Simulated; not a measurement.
## Current across vacuum gaps: Ir(100) / 4.75 Å vacuum / Ir(100) and others

Aim: how fast does the conductance fall with the vacuum gap, starting from Ir(100) / 4.75 Å vacuum / Ir(100)?

Method: plane-wave DFT, LDA, PAW files; density and current solved under bias between two reservoirs (Landauer), atoms on ideal sites; PAW set soft_1.

## (1) Set-up

The cell holds 26 atoms: 26 Ir. Cell: a = 2.715 Å, b = 2.715 Å, c = 64.823 Å, α = 90.0°, β = 90.0°, γ = 90.0°. It derives from Ir. Regions: left lead, 13 atoms (13 Ir); right lead, 13 atoms (13 Ir). Vacuum lies along c.

## (2) Gap of 4.75 Å

The density is solved on a 7×7 mesh with one point along the slab's normal, since vacuum closes the cell; the transmission takes a finer 16×16 mesh, because tunnelling weighs small parts of the zone. The current is taken at 300 K, and the energy step of 0.036 eV resolves that Fermi function; the density is filled with the wider smearing of 0.1 eV, which the coarser mesh needs. The outer part of each lead acts as a reservoir.

6

Input file input.yaml:

```yaml
crystal:
  lattice:
    - [2.7148657757, 0.0, 0.0]
    - [0.0, 2.7148657757, 0.0]
    - [0.0, 0.0, 64.8228]
  atoms:
    - { symbol: Ir, position: [0.0, 0.0, 0.107986696] }
    - { symbol: Ir, position: [0.5, 0.5, 0.1376012761] }
    - { symbol: Ir, position: [0.0, 0.0, 0.1672158561] }
    - { symbol: Ir, position: [0.5, 0.5, 0.1968304362] }
    - { symbol: Ir, position: [0.0, 0.0, 0.2264450163] }
    - { symbol: Ir, position: [0.5, 0.5, 0.2560595963] }
    - { symbol: Ir, position: [0.0, 0.0, 0.2856741764] }
    - { symbol: Ir, position: [0.5, 0.5, 0.3152887564] }
    - { symbol: Ir, position: [0.0, 0.0, 0.3449033365] }
    - { symbol: Ir, position: [0.5, 0.5, 0.3745179165] }
    - { symbol: Ir, position: [0.0, 0.0, 0.4041324966] }
    - { symbol: Ir, position: [0.5, 0.5, 0.4337470766] }
    - { symbol: Ir, position: [0.0, 0.0, 0.4633616567] }
    - { symbol: Ir, position: [0.0, 0.0, 0.5366383433] }
    - { symbol: Ir, position: [0.5, 0.5, 0.5662529234] }
    - { symbol: Ir, position: [0.0, 0.0, 0.5958675034] }
    - { symbol: Ir, position: [0.5, 0.5, 0.6254820835] }
    - { symbol: Ir, position: [0.0, 0.0, 0.6550966635] }
    - { symbol: Ir, position: [0.5, 0.5, 0.6847112436] }
    - { symbol: Ir, position: [0.0, 0.0, 0.7143258236] }
    - { symbol: Ir, position: [0.5, 0.5, 0.7439404037] }
    - { symbol: Ir, position: [0.0, 0.0, 0.7735549837] }
    - { symbol: Ir, position: [0.5, 0.5, 0.8031695638] }
    - { symbol: Ir, position: [0.0, 0.0, 0.8327841439] }
    - { symbol: Ir, position: [0.5, 0.5, 0.8623987239] }
    - { symbol: Ir, position: [0.0, 0.0, 0.892013304] }
kpoints:
  mp_grid: { grid: [7, 7, 1] }
hamiltonian:
  xc: lda
  pseudopotentials: { kind: paw, paw: { folder: soft_1 }, xc_functional: pbe }
scf:
  occupations: { method: fermi_dirac, width: 0.1 }
  max_iter: 80
output:
  current_voltage:
    leads: [[5, 7], [18, 20]]
    bias: [0.6]
    kmesh: [16, 16]
    de: 0.036
    electrode_ends: [12, 13]
  write_potential: true
  write_density: true
  volumetric_format: npy
  elf: true
```

Launch:

```sh
> dft run input.yaml --threads 4 --pin off --max-ram 15360MiB --backend cpu --events-out ev --progress --plain --runs-dir out
```

Numbers of over 12 decimals in the logs are rounded to 6 here.

What it wrote:

```text
Engine: dft, x86_64-unknown-linux-gnu
Pseudopotentials: kind: paw
Pseudopotential: Ir, paw, valence charge 17, recommended cutoff 420 eV (normal), soft_1/Ir.paw
Functional definition: SPW92
  exchange = slater_x
  correlation = pw_c
Crystal: 26 atoms, lattice volume = 477.776 Å³
Basis set: ecut = 420 eV, 9533 PW (Γ)
Bands: 266, of which v1, the nominal top of the filled ones, is band 221 counted from 1 (220 counted from 0)
Symmetry: 16 space group operations
Space group: P4/mmm (ITA 123), of the structure as read, at distance tolerance 7.8e-5 Å
k-points: 10 of 49
Non-local potential: Ir, projectors of the file, l = 0: 3, l = 1: 2, l = 2: 2, l = 3: 1
PAW form: soft (Blöchl's): semilocal exchange-correlation on the pseudo side does not see the compensation charge
PAW frozen core: Ir, regenerated for the run's functional, and the local potential with it (the file was generated under x = pbe(κ = 0.804, μ = 0.219515), c = pbe(β = 0.066725))
PAW one-centre angular grid: Ir, 590 points (default); XC on 64 Gauss nodes
Initial density: superposition of atomic densities (neutral atoms: chi_scale 0, normalization atom)
Initial wavefunctions: pseudopotential atomic-orbital guess
Functional: x = slater, c = lda
iter 1 solved again at ethr=2.67e-3 eV; its pass at ethr=3.10e-3 eV (dr2=1.18e1 eV) is discarded
SCF iter   1: F=—  HF=-303275.545547 eV  |F-HF|=—  |Δ(HF+E_count)|=         —  Δρ=4.50e-2  dr2=1.18e1  ethr=2.67e-3  ⟨swp⟩=2.9  Hψ=13509  notcnv=0
preconditioner: auto → LDOS  [metal: Δε(μ)=0.007 eV  Ē_g=6.861 eV  σ=0.100 eV  W_gap=0.02  n_scr=170 (ndim 8)  ℏωp=26.0 eV  f_vac=0.196  D(μ)=20.30/eV (n_scr^D=180)  β→1.0]
SCF iter   2: F=—  HF=-303275.527589 eV  |F-HF|=—  |Δ(HF+E_count)|=   1.80e-2  Δρ=3.70e-2  dr2=9.08e0  ethr=2.67e-3  ⟨swp⟩=3.5  Hψ=6677  notcnv=0  defer=25
SCF iter   3: F=—  HF=-303272.625015 eV  |F-HF|=—  |Δ(HF+E_count)|=    2.90e0  Δρ=4.43e-3  dr2=2.98e-1  ethr=2.05e-3  ⟨swp⟩=3.3  Hψ=5438  notcnv=0  defer=100
SCF iter   4: F=—  HF=-303272.613694 eV  |F-HF|=—  |Δ(HF+E_count)|=   1.13e-2  Δρ=2.35e-3  dr2=3.72e-2  ethr=6.75e-5  ⟨swp⟩=2.5  Hψ=5396  notcnv=0  defer=102
SCF iter   5: F=—  HF=-303272.602940 eV  |F-HF|=—  |Δ(HF+E_count)|=   1.08e-2  Δρ=6.75e-4  dr2=4.12e-3  ethr=8.41e-6  ⟨swp⟩=2.9  Hψ=4710  notcnv=0  defer=102
SCF iter   6: F=—  HF=-303272.602919 eV  |F-HF|=—  |Δ(HF+E_count)|=   2.05e-5  Δρ=1.77e-4  dr2=2.82e-4  ethr=9.32e-7  ⟨swp⟩=2.3  Hψ=4548  notcnv=0  defer=102
SCF iter   7: F=—  HF=-303272.602923 eV  |F-HF|=—  |Δ(HF+E_count)|=   3.99e-6  Δρ=1.21e-4  dr2=1.25e-4  ethr=6.39e-8  ⟨swp⟩=2.8  Hψ=4908  notcnv=0  defer=102
SCF iter   8: F=—  HF=-303272.602910 eV  |F-HF|=—  |Δ(HF+E_count)|=   1.27e-5  Δρ=4.55e-5  dr2=1.24e-5  ethr=2.82e-8  ⟨swp⟩=2.6  Hψ=3767  notcnv=0  defer=102
SCF iter   9: F=—  HF=-303272.603360 eV  |F-HF|=—  |Δ(HF+E_count)|=   4.49e-4  Δρ=1.71e-5  dr2=2.44e-6  ethr=2.81e-9  ⟨swp⟩=2.7  Hψ=5735  notcnv=0  defer=102
SCF iter  10: F=-303272.603359 eV  HF=-303272.603359 eV  |F-HF|=4.59e-8  |Δ(HF+E_count)|=   4.92e-7  Δρ=3.22e-6  dr2=6.73e-8  ethr=2.26e-11  ⟨swp⟩=11.1  Hψ=11609  notcnv=0
SCF 1 converged in 10 iterations: F = -303272.603359 eV  dr2 = 6.73e-8
  greatest PAW one-centre occupation: 1.000 electrons in one spin orbital (limit 2), on the Ir atom at site 14 (counted from 0), in its partial waves of l = 0
bias +0 V, iteration  1: dr2 7.57e-2 eV, mean Fermi level 18.1829 eV
bias +0 V, iteration  2: dr2 3.23e-3 eV, mean Fermi level 18.1861 eV
bias +0 V, iteration  3: dr2 2.84e-4 eV, mean Fermi level 18.1856 eV
bias +0 V, iteration  4: dr2 1.41e-5 eV, mean Fermi level 18.1859 eV
bias +0 V, iteration  5: dr2 3.30e-6 eV, mean Fermi level 18.1860 eV
bias +0 V, iteration  6: dr2 5.66e-8 eV, mean Fermi level 18.1860 eV
bias +0.6 V, iteration  1: dr2 8.89e2 eV, mean Fermi level 18.1855 eV
bias +0.6 V, iteration  2: dr2 1.23e2 eV, mean Fermi level 18.1950 eV
bias +0.6 V, iteration  3: dr2 2.49e0 eV, mean Fermi level 18.1885 eV
bias +0.6 V, iteration  4: dr2 6.51e-2 eV, mean Fermi level 18.1916 eV
bias +0.6 V, iteration  5: dr2 4.03e-3 eV, mean Fermi level 18.1918 eV
bias +0.6 V, iteration  6: dr2 1.15e-4 eV, mean Fermi level 18.1921 eV
bias +0.6 V, iteration  7: dr2 5.17e-5 eV, mean Fermi level 18.1918 eV
bias +0.6 V, iteration  8: dr2 1.71e-6 eV, mean Fermi level 18.1919 eV
bias +0.6 V, iteration  9: dr2 1.35e-6 eV, mean Fermi level 18.1919 eV
bias +0.6 V, iteration 10: dr2 2.10e-7 eV, mean Fermi level 18.1919 eV
bias +0.6 V, iteration 11: dr2 1.02e-8 eV, mean Fermi level 18.1919 eV
transmission: 194 of 1935 steps passed
transmission: 387 of 1935 steps passed
[...]
transmission: 2025 of 2025 steps passed
WARN: The output density's exchange-correlation potential varies sharply where the density is thin. Do not read a vacuum level from v_tot or v_xc, or from such a field of the output density. On a cell that repeats whose density bears no net charge and no dipole along the vacuum's axis use v_es (v_loc + v_h of the components); under efield.dipole_correction with no amplitude use v_es + v_field, which holds any externa [...]
SCF converged after 10 iterations
Free energy (F): -303272.603359 eV
Harris-Foulkes:  -303272.603359 eV  (|F-HF|=4.59e-8)
Internal energy: -303271.863566 eV  (E = F + TS)
E sigma→0 (E₀):  -303272.233463 eV
Entropy (-TS):   -0.739793 eV (-28.454 meV/atom)
Fermi energy:    18.184002 eV
--- Per-component energies (eV) ---
  E_band       = -5454.921347
  E_kinetic    = 14042.973389
  E_local      = -771016.139037  (includes V_loc(G=0)·N_el)
  E_nonlocal   = 5119.276006
  E_hartree    = 380257.351711
  E_xc         = -5951.822443
  E_vxc        = -6665.966271  (∫ρ·V_xc dr)
  E_paw        = -233846.296445  (= ΣΔE_a)
  E_vpaw       = -7449.712639  (= ΣTr[D̂ρ^β])
  E_aug_tail   = 0.008609  (compensation charges beyond the density's cutoff)
  E_ewald      = 308112.080882
  E_core_change = 10.703762  (= ΣΔE_core)
  E_smearing   = -0.739793  (= −TS)
  E_closure    = -0.000000  (closes the sum)
  Σ components = -303272.603359   (vs F -303272.603359, Δ=0.00e0)
--- Band table (eV; the first three rows and the last of 10) ---
  k-point 0: bands = [... 217 lower, 17.6468, 17.6897, 17.8188, 17.8188, 17.8198, 17.8198, 17.8874, 17.8874, ... 41 higher]
  k-point 1: bands = [... 217 lower, 17.2403, 17.3066, 17.3445, 17.3450, 17.4307, 17.4308, 17.4895, 17.7628, ... 41 higher]
  k-point 2: bands = [... 217 lower, 17.5328, 17.6012, 17.6307, 17.6720, 17.7128, 17.7133, 17.7499, 17.7609, ... 41 higher]
  k-point 9: bands = [... 217 lower, 19.1676, 19.1751, 19.1751, 19.1831, 19.1831, 19.2022, 19.2022, 19.2371, ... 41 higher]
--- Current–voltage curve ---
  leads      : [5, 7] from 7.00 to 30.04 and [18, 20] from 34.79 to 57.82 Å, reservoirs outside 21.66 and 43.16
  electrodes : end at 30.04 and 34.79 Å
  density    : 295 bands, filled at a thermal energy of 1.000e-1 eV; current at 300 K
  bias (V)   current (A)   every other point   every other energy   edges, levels   drop (V)   electrons moved   misfit (meV)   iterations
        +0      0.0000e0            0.0000e0             0.0000e0        0.0000e0     +0.000            0.00e0           27.9   6
      +0.6     6.7827e-6           6.6731e-6            6.7600e-6       1.9227e-8     +0.552           9.00e-3           26.6   11
  At 0 V the conductance is 1.3197e-5 S, 1.7905e14 S/m².
```

It took 4.8 min on 4 threads of Intel Xeon Platinum 8375C at 2.90GHz (Ice Lake), shared host; peak memory 4.4 GiB; 15 min of CPU time.

Numbers from this step:

```yaml
free_energy: -303272.6034 eV
energy_at_zero_smearing: -303272.2335 eV
fermi_energy: 18.18 eV
conductance_at_0_v: 1.79e14 S/m²
conductance_at_0_v_per_cell: 0.1703 G₀
current_at_0p6_v: 6.78e-6 A
voltage_drop_at_0p6_v: 0.5521 V
cell_area: 7.370 Å²
i_v_at_the_lowest_positive_bias_per_cell: 0.1459 G₀
```

Cell area 7.370 Å². Current through one cell, I against bias:

| bias (V) | current through one cell, I (μA) |
| --- | --- |
| 0.000 | 0 |
| 0.600 | 6.78 |

Curves for up to five of the biases; the window between the two Fermi levels is ±V/2. Transmission per spin, zone mean against energy, zero at the mean Fermi level; read off at these points:

| energy (eV) | 0 V | 0.6 V |
| --- | --- | --- |
| -0.576 | - | 0.148 |
| -0.540 | - | 0.145 |
| -0.504 | - | 0.155 |
| -0.468 | - | 0.185 |
| -0.432 | - | 0.196 |
| -0.360 | - | 0.174 |
| -0.324 | - | 0.167 |
| -0.288 | 0.215 | 0.133 |
| -0.252 | 0.230 | 0.156 |
| -0.216 | 0.227 | 0.151 |
| -0.180 | 0.225 | 0.143 |
| -0.144 | 0.211 | 0.145 |
| -0.108 | 0.216 | 0.159 |
| -0.072 | 0.224 | 0.148 |
| -0.036 | 0.183 | 0.171 |
| 0.000 | 0.169 | 0.134 |
| 0.036 | 0.150 | 0.136 |
| 0.072 | 0.175 | 0.153 |
| 0.108 | 0.160 | 0.160 |
| 0.144 | 0.165 | 0.177 |
| 0.180 | 0.163 | 0.137 |
| 0.216 | 0.176 | 0.135 |
| 0.252 | 0.199 | 0.120 |
| 0.288 | 0.150 | 0.119 |
| 0.324 | - | 0.122 |
| 0.360 | - | 0.125 |
| 0.432 | - | 0.120 |
| 0.468 | - | 0.118 |
| 0.504 | - | 0.112 |
| 0.540 | - | 0.124 |
| 0.576 | - | 0.103 |

Table of open channels of the leads at 0 V, zone mean by energy, zero at the Fermi level:

| energy (eV) | channels left | channels right |
| --- | --- | --- |
| -0.288 | 1.77 | 1.77 |
| -0.252 | 1.91 | 1.91 |
| -0.216 | 1.86 | 1.86 |
| -0.180 | 1.98 | 1.98 |
| -0.144 | 2 | 2 |
| -0.108 | 2.02 | 2.02 |
| -0.072 | 2.14 | 2.14 |
| -0.036 | 2.09 | 2.09 |
| 0.000 | 2.06 | 2.06 |
| 0.036 | 2.09 | 2.09 |
| 0.072 | 2.12 | 2.12 |
| 0.108 | 2.06 | 2.06 |
| 0.144 | 2.03 | 2.03 |
| 0.180 | 2.02 | 2.02 |
| 0.216 | 2.12 | 2.12 |
| 0.252 | 2.12 | 2.12 |
| 0.288 | 1.98 | 1.98 |

Table of Hartree potential energy less that at 0 V, planar mean, 0.6 V by z:

| z (Å) | Hartree potential energy less that at 0 V, planar mean, 0.6 V (eV) |
| --- | --- |
| 2.5 | 0.142 |
| 5.0 | 0.276 |
| 7.5 | 0.305 |
| 10.0 | 0.305 |
| 12.5 | 0.304 |
| 15.0 | 0.299 |
| 17.5 | 0.292 |
| 20.0 | 0.285 |
| 22.5 | 0.274 |
| 25.0 | 0.264 |
| 27.5 | 0.247 |
| 30.0 | 0.250 |
| 32.5 | -0.0466 |
| 35.0 | -0.273 |
| 37.5 | -0.271 |
| 40.0 | -0.275 |
| 42.5 | -0.278 |
| 45.0 | -0.274 |
| 47.5 | -0.279 |
| 50.0 | -0.286 |
| 52.5 | -0.290 |
| 55.0 | -0.292 |
| 57.5 | -0.293 |
| 60.0 | -0.261 |
| 62.5 | -0.128 |

Valence density in the ca plane at fractional y = 0.000, with atoms of Ir within 0.2 Å of it. It is the smooth field of the valence electrons, not physical close to the nuclei.

Ten even steps from '0' (0.0 e/Å³) to '9' (9.6 e/Å³), each cell a mean:
```
51000001588300000027862000001488510000000000
20000000244100000013431000000244200000000000
00000000011000000000100000000011000000000000
00000000000000000000000000000000000000000000
00000000000000000000000000000000000000000000
10000000122100000002210000000122100000000000
41000001476200000025751000000366300000000000
72000001699410000038982000001599610000000000
```
Columns run along c (16.0 Å, from fractional 0.72 to 0.97 of the cell), rows up along a (2.7 Å). Atoms in or near the plane, at fractional coordinates: Ir at (0.77, 0.00), Ir at (0.83, 0.00), Ir at (0.89, 0.00).

Electrostatic potential energy in the ca plane at fractional y = 0.000, with atoms of Ir within 0.2 Å of it. With pseudopotentials it is smooth inside the atoms' cores, unlike the true potential.

Values in eV, 5 rows by 16 columns, each cell a mean:
```
-12  20   6 -47  -3  20  -2 -48   6  20 -11 -43  14  24  24  24
 11  18  16  -3  14  18  14  -3  16  18  12   0  20  24  24  24
 17  17  18  14  18  16  18  14  18  17  18  15  22  24  24  24
  3  19  13 -20   9  19   9 -20  13  19   5 -17  18  24  24  24
-18  20   3 -53  -7  20  -6 -53   3  20 -16 -50  11  24  24  24
```
Columns run along c (16.0 Å, from fractional 0.72 to 0.97 of the cell; values clipped at the 3rd and 97th percentile), rows up along a (2.7 Å). Atoms in or near the plane, at fractional coordinates: Ir at (0.77, 0.00), Ir at (0.83, 0.00), Ir at (0.89, 0.00).

ELF in the ca plane at fractional y = 0.000, with atoms of Ir within 0.2 Å of it. It is the smooth field of the valence electrons, not physical close to the nuclei.

Ten even steps from '0' (0.00) to '9' (0.60), each cell a mean:
```
97432346988953323589897432246988974310000000
75444445788644444457875443345788753210000000
44555554455445555445554455444456544210000000
54555555555555555555554555544456654310000000
44555554455445555544544555544445554210000000
64444444577544444446764444444577643210000000
86433346899854334479996433345899964310000000
97432347978963223599798432247987974320000000
```
Columns run along c (16.0 Å, from fractional 0.72 to 0.97 of the cell), rows up along a (2.7 Å). Atoms in or near the plane, at fractional coordinates: Ir at (0.77, 0.00), Ir at (0.83, 0.00), Ir at (0.89, 0.00).

I/V at 0.6 V is 0.1459 G0 per cell.

By hand: at 0.6 V the transmission averages 0.146 per spin between −V/2 and V/2, so I ≈ G0 T V = 7.748×10⁻⁵ S × 0.146 × 0.6 V = 6.8e-6 A, against 6.8e-6 A from the program's sum.

(Part 1 of 2 ends here.)

[Logs are printed without paths, hosts, clocks, repeated set-up lines and the standing remarks that a program may print on its own settings, such as how far it seeks lower states.]

[Hosts, paths, dates, database ids (printed as entryN), source tags and the programs' standing remarks are cut or masked in the printed files.]
